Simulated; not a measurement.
# Settings and their price: generalised stacking fault on (112) of a Nb-Li solid solution (54 atoms)

The cell holds 54 atoms: 30 Nb and 24 Li. Its edges and angles: a = 8.820 Å, b = 4.801 Å, c = 25.177 Å, α = 90.0°, β = 87.2°, γ = 90.0°. It derives from Nb and Li. Bcc Nb lattice (a = 3.3949 Å, the value set for the mixture), cell with z along [112], 3 x 1 x 3 periods; the third cell vector is tilted by 0.417 of 1/2<111> (its sense, twinning or antitwinning, isn't checked) and lengthened by 0.2 Å, so the cell holds one fault; displaced by a Gaussian of 0.01 Å; 24 of 54 Nb sites given to Li at random (lattice constant by Vegard's rule between Nb and Li).

Geometry: as built.

Reference run: Kohn-Sham DFT, PBE, PAW (set soft_2), plane waves, cutoff 420 eV, k-mesh 2×4×1, cold smearing of 0.15 eV.

```
r.m.s. force component                           : 0.5269 eV/Å
pressure                                         : -10.47 GPa
spacing of highest filled and lowest empty level : 0.0053 eV
SCF cycles                                       : 9
time                                             : 57 s on 4 threads of Intel Xeon Platinum 8375C at 2.90GHz (Ice Lake), shared host
```

Q: Estimate how much each variant changes the results, and its time and memory.
- cutoff 500 eV
- functional RPBE
- accuracy high
- functional r2SCAN (500 eV)
- functional LDA
- Γ point alone
- support functions low
- cutoff 200 eV

Each row is set against the plane-wave reference (Kohn-Sham DFT, PBE, PAW (set soft_2), plane waves; r.m.s. force component 0.527 eV/Å). Energies are set beside the reference only for runs with its functional, potentials and electron count. The program adds a Pulay correction for the finite basis to its stress, so pressure follows the cutoff otherwise than in a code without one. Times are for 4 threads of Intel Xeon Platinum 8375C at 2.90GHz (Ice Lake), shared host. The reference's time includes the DOS, ELF and grids, which some other runs skip.

```tsv
run	Δ force, r.m.s. (meV/Å)	share of r.m.s. force (%)	Δ energy (meV/atom)	Δ pressure (GPa)	cycles	time	host memory (GiB)
reference	-	-	-	-	9	57 s	4.5
cutoff 500 eV	0.036	0.0069	-0.330	-0.0017	9	64 s	4.9
functional RPBE	23.1	4.39	-	1.71	10	59 s	4.5
accuracy high	0.01	0.0018	0	0	12	63 s	4.6
functional r2SCAN (500 eV)	39.9	7.58	-	-0.531	17	2.7 min	5.7
functional LDA	97.4	18.5	-	-4.53	9	48 s	4.5
Γ point alone	612	116	-210	-2.22	11	7.3 s	1.3
support functions low	1.14	0.217	-0.539	0.0187	19	2.1 min	2.1
cutoff 200 eV	103	19.6	1388	1.87	9	21 s	1.9
```

Among the changes of functional, dispersion, potentials or spin set against this reference, functional LDA moves the forces most, by 97 meV/Å r.m.s. (18 %). Among numerical settings the force difference runs from 0.01 meV/Å (accuracy high) to 612 meV/Å (Γ point alone). At 54 atoms the run with support functions low takes roughly 2.2 times the time of plane waves (whose run also made extra analyses, so the like-for-like ratio is larger), in 19 SCF cycles against 9. Differences between support functions and plane waves include what basis error the plane-wave run still has. The cell is under 6 Å thick along one periodic direction, so every atom has periodic images of itself close by, which move with it and show among its neighbours and in g(r).

[Logs are printed without paths, hosts, clocks, repeated set-up lines and the standing remarks that a program may print on its own settings, such as how far it seeks lower states.]

[Hosts, paths, dates, database ids (printed as entryN), source tags and the programs' standing remarks are cut or masked in the printed files.]
